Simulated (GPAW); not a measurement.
## free-standing triangular Fe monolayer, spacing 2.822 A: a ladder in all numerical settings together

Aim: see how far moments and order energies of free-standing triangular Fe monolayer, spacing 2.822 A move with all numerical settings together, and what each rung costs.

Calculated with GPAW 26.7.0; PBE; plane waves with GPAW's PAW setups, scalar-relativistic.

This is a report of a sequence of runs, with most program output left out.

## 1. Set-up

The cell holds 1 atom: 1 Fe. Its edges and angles: a = 2.822 Å, b = 2.822 Å, c = 14.000 Å, α = 90.0°, β = 90.0°, γ = 120.0°. model lattice. Vacuum lies along c.

## 2. Rung 1 (280 eV, mesh 6×6×1), start ferro +

Several settings change at once from rung to rung, from a quick look to a careful run; the headings and inputs name them.

Contents of order1.py:

```python
import json
import numpy as np
from ase import Atoms
from ase.parallel import paropen, parprint
from gpaw import GPAW

atoms = Atoms(['Fe'],
    cell=[[2.822, 0.0, 0.0],
         [-1.411, 2.443924, 0.0],
         [0.0, 0.0, 14.0]],
    scaled_positions=[[0.0, 0.0, 0.5]],
    pbc=True,
    magmoms=[2.8])
atoms.calc = GPAW(mode={'name': 'pw', 'ecut': 280},
    xc='PBE',
    kpts={'size': (6, 6, 1), 'gamma': True},
    occupations={'name': 'fermi-dirac', 'width': 0.2},
    convergence={'density': 1e-05, 'energy': 1e-05},
    maxiter=200,
    txt='order1.txt')
e = atoms.get_potential_energy(force_consistent=True)
res = {'free_energy': e, 'energy_sigma0': atoms.get_potential_energy(), 'fermi_energy': atoms.calc.get_fermi_level()}
res['moments'] = atoms.get_magnetic_moments().tolist()
res['total'] = atoms.get_magnetic_moment()
parprint('site moments (muB):', np.round(res['moments'], 3))
parprint(f"total moment: {res['total']:.3f} muB")
parprint(f'free energy: {e:.6f} eV')
atoms.calc.write('order1.gpw')
with paropen('results.json', 'w') as f:
    json.dump(res, f)
```

The run is started by

```sh
> OMP_NUM_THREADS=1 python3 order1.py > order1.log
```

The job ended after 5.6 s (1 MPI rank of Arm Neoverse V2, shared host; peak memory 0.14 GiB).

Read from the output:

| Property | Result |
| --- | --- |
| magnetization | 3.070 μB |
| final state | ferromagnetic |
| largest moment | 2.977 μB |

After 13 cycles the largest moment stands at 2.98 μB.

## 3. Rung 1 (280 eV, mesh 6×3×1), start antiferro q=(0,1/2,0) +-

The second start gives the energy difference between the two end states, the quantity that is followed up the ladder. Its q is in fractions of the reciprocal vectors of the first run's cell.

order2.py is the script of step 2 with these lines changed:

```diff
@@ -6,12 +6,13 @@
 
-atoms = Atoms(['Fe'],
+atoms = Atoms(['Fe', 'Fe'],
     cell=[[2.822, 0.0, 0.0],
-         [-1.411, 2.443924, 0.0],
+         [-2.822, 4.887848, 0.0],
          [0.0, 0.0, 14.0]],
-    scaled_positions=[[0.0, 0.0, 0.5]],
+    scaled_positions=[[0.0, 0.0, 0.5],
+         [0.0, 0.5, 0.5]],
     pbc=True,
-    magmoms=[2.8])
+    magmoms=[2.8, -2.8])
 atoms.calc = GPAW(mode={'name': 'pw', 'ecut': 280},
     xc='PBE',
-    kpts={'size': (6, 6, 1), 'gamma': True},
+    kpts={'size': (6, 3, 1), 'gamma': True},
     occupations={'name': 'fermi-dirac', 'width': 0.2},
@@ -19,3 +20,3 @@
     maxiter=200,
-    txt='order1.txt')
+    txt='order2.txt')
 e = atoms.get_potential_energy(force_consistent=True)
@@ -27,3 +28,3 @@
 parprint(f'free energy: {e:.6f} eV')
-atoms.calc.write('order1.gpw')
+atoms.calc.write('order2.gpw')
 with paropen('results.json', 'w') as f:
```

The run is started by

```sh
> OMP_NUM_THREADS=1 python3 order2.py > order2.log
```

Wall time 15 s (1 MPI rank); peak memory 0.17 GiB.

This step gave:

```yaml
magnetization: 0 μB
final_state: antiferromagnetic
largest_moment: 2.928 μB
```

This start lies +124.5 meV a seeded atom from the first; its largest moment is 2.93 μB.

## 4. Rung 2 (380 eV, mesh 8×8×1), start ferro +

order1.py is the script of step 2 with these lines changed:

```diff
@@ -13,6 +13,6 @@
     magmoms=[2.8])
-atoms.calc = GPAW(mode={'name': 'pw', 'ecut': 280},
+atoms.calc = GPAW(mode={'name': 'pw', 'ecut': 380},
     xc='PBE',
-    kpts={'size': (6, 6, 1), 'gamma': True},
-    occupations={'name': 'fermi-dirac', 'width': 0.2},
+    kpts={'size': (8, 8, 1), 'gamma': True},
+    occupations={'name': 'fermi-dirac', 'width': 0.15},
     convergence={'density': 1e-05, 'energy': 1e-05},
```

The run is started by

```sh
> OMP_NUM_THREADS=1 python3 order1.py > order1.log
```

Elapsed: 11 s, on 1 MPI rank; peak memory 0.16 GiB.

Read from the output:

| Quantity | Value |
| --- | --- |
| magnetization | 3.161 μB |
| final state | ferromagnetic |
| largest moment | 3.023 μB |

The largest moment moves by +0.05 μB from rung 1, at 1.9 times its CPU time.

## 5. Rung 2 (380 eV, mesh 8×4×1), start antiferro q=(0,1/2,0) +-

order2.py is the script of step 3 with these lines changed:

```diff
@@ -14,6 +14,6 @@
     magmoms=[2.8, -2.8])
-atoms.calc = GPAW(mode={'name': 'pw', 'ecut': 280},
+atoms.calc = GPAW(mode={'name': 'pw', 'ecut': 380},
     xc='PBE',
-    kpts={'size': (6, 3, 1), 'gamma': True},
-    occupations={'name': 'fermi-dirac', 'width': 0.2},
+    kpts={'size': (8, 4, 1), 'gamma': True},
+    occupations={'name': 'fermi-dirac', 'width': 0.15},
     convergence={'density': 1e-05, 'energy': 1e-05},
```

The run is started by

```sh
> OMP_NUM_THREADS=1 python3 order2.py > order2.log
```

Elapsed: 47 s, on 1 MPI rank; peak memory 0.21 GiB.

This step gave:

- magnetization: 0 μB
- final state: antiferromagnetic
- largest moment: 2.964 μB

This start lies +158.0 meV a seeded atom from the first, a change of +33.6 meV since rung 1; its largest moment is 2.96 μB.

## 6. Rung 3 (500 eV, mesh 10×10×1), start ferro +

order1.py is the script of step 4 with these lines changed:

```diff
@@ -13,6 +13,6 @@
     magmoms=[2.8])
-atoms.calc = GPAW(mode={'name': 'pw', 'ecut': 380},
+atoms.calc = GPAW(mode={'name': 'pw', 'ecut': 500},
     xc='PBE',
-    kpts={'size': (8, 8, 1), 'gamma': True},
-    occupations={'name': 'fermi-dirac', 'width': 0.15},
+    kpts={'size': (10, 10, 1), 'gamma': True},
+    occupations={'name': 'fermi-dirac', 'width': 0.1},
     convergence={'density': 1e-05, 'energy': 1e-05},
```

The run is started by

```sh
> OMP_NUM_THREADS=1 python3 order1.py > order1.log
```

Run time: 18 s. Hardware: 1 MPI rank; peak memory 0.19 GiB.

Read from the output:

| Property | Result |
| --- | --- |
| magnetization | 3.211 μB |
| final state | ferromagnetic |
| largest moment | 3.068 μB |

The largest moment moves by +0.04 μB from rung 2, at 1.7 times its CPU time.

## 7. Rung 3 (500 eV, mesh 10×5×1), start antiferro q=(0,1/2,0) +-

order2.py is the script of step 5 with these lines changed:

```diff
@@ -14,6 +14,6 @@
     magmoms=[2.8, -2.8])
-atoms.calc = GPAW(mode={'name': 'pw', 'ecut': 380},
+atoms.calc = GPAW(mode={'name': 'pw', 'ecut': 500},
     xc='PBE',
-    kpts={'size': (8, 4, 1), 'gamma': True},
-    occupations={'name': 'fermi-dirac', 'width': 0.15},
+    kpts={'size': (10, 5, 1), 'gamma': True},
+    occupations={'name': 'fermi-dirac', 'width': 0.1},
     convergence={'density': 1e-05, 'energy': 1e-05},
```

The run is started by

```sh
> OMP_NUM_THREADS=1 python3 order2.py > order2.log
```

It took 76 s on 1 MPI rank; peak memory 0.29 GiB.

This step gave:

| Item | Value |
| --- | --- |
| magnetization | 0 μB |
| final state | antiferromagnetic |
| largest moment | 2.967 μB |

This start lies +161.5 meV a seeded atom from the first, a change of +3.5 meV since rung 2; its largest moment is 2.97 μB.

## 8. Rung 4 (700 eV, mesh 14×14×1), start ferro +

order1.py is the script of step 6 with these lines changed:

```diff
@@ -13,6 +13,6 @@
     magmoms=[2.8])
-atoms.calc = GPAW(mode={'name': 'pw', 'ecut': 500},
+atoms.calc = GPAW(mode={'name': 'pw', 'ecut': 700},
     xc='PBE',
-    kpts={'size': (10, 10, 1), 'gamma': True},
-    occupations={'name': 'fermi-dirac', 'width': 0.1},
+    kpts={'size': (14, 14, 1), 'gamma': True},
+    occupations={'name': 'fermi-dirac', 'width': 0.05},
     convergence={'density': 1e-05, 'energy': 1e-05},
```

The run is started by

```sh
> OMP_NUM_THREADS=1 python3 order1.py > order1.log
```

The job ended after 67 s (1 MPI rank; peak memory 0.3 GiB).

This step gave:

| Quantity | Value |
| --- | --- |
| magnetization | 3.228 μB |
| final state | ferromagnetic |
| largest moment | 3.076 μB |

The largest moment moves by +0.01 μB from rung 3, at 3.7 times its CPU time.

## 9. Rung 4 (700 eV, mesh 14×7×1), start antiferro q=(0,1/2,0) +-

order2.py is the script of step 7 with these lines changed:

```diff
@@ -14,6 +14,6 @@
     magmoms=[2.8, -2.8])
-atoms.calc = GPAW(mode={'name': 'pw', 'ecut': 500},
+atoms.calc = GPAW(mode={'name': 'pw', 'ecut': 700},
     xc='PBE',
-    kpts={'size': (10, 5, 1), 'gamma': True},
-    occupations={'name': 'fermi-dirac', 'width': 0.1},
+    kpts={'size': (14, 7, 1), 'gamma': True},
+    occupations={'name': 'fermi-dirac', 'width': 0.05},
     convergence={'density': 1e-05, 'energy': 1e-05},
```

The run is started by

```sh
> OMP_NUM_THREADS=1 python3 order2.py > order2.log
```

Wall time 4.2 min (1 MPI rank); peak memory 0.53 GiB.

This step gave:

- magnetization: 0 μB
- final state: antiferromagnetic
- largest moment: 2.986 μB

This start lies +154.0 meV a seeded atom from the first, a change of -7.5 meV since rung 3; its largest moment is 2.99 μB.

## 10. Side by side

Ladder, by row:

```tsv
rung	cutoff (eV)	mesh	smearing (eV)	state from the first start	state from the second start	second less first (meV a seeded atom)	moment, first (μB)	moment, second (μB)	CPU time (s)
1	280	6x6x1	0.2	ferromagnetic	antiferromagnetic	124.5	2.977	2.928	20.77
2	380	8x8x1	0.15	ferromagnetic	antiferromagnetic	158	3.023	2.964	57.68
3	500	10x10x1	0.1	ferromagnetic	antiferromagnetic	161.5	3.068	2.967	94.13
4	700	14x14x1	0.05	ferromagnetic	antiferromagnetic	154	3.076	2.986	319.1
```

## 11. What came out

| Quantity | Value |
| --- | --- |
| range of the moment in the table, first start | 2.98 to 3.08 μB |
| range of CPU time | 21 s to 5.3 min |
| range of the energy difference | 124 to 161 meV a seeded atom |
| first rung from which all stay within 7.7 meV of the last | 2 |

**Reading.** From rung 2 on the result stays within 7.5 meV of the last rung, inside the margin of 7.7 meV set for it, at 18 % of the last rung's cost. The first start ends lower on every rung of the table; whether functional and cell give the true order is another question.

[Logs and program files are shortened in this print: banners, set-up blocks, solver, clock and traceback lines can be left out without a mark of their own.]

[Logs are printed without paths, hosts, clocks, repeated set-up lines and the standing remarks that a program may print on its own settings, such as how far it seeks lower states.]

[Hosts, paths, dates, database ids (printed as entryN), source tags and the programs' standing remarks are cut or masked in the printed files.]

[Where a cell is said to come from a database of computed structures, the database is the Materials Project.]
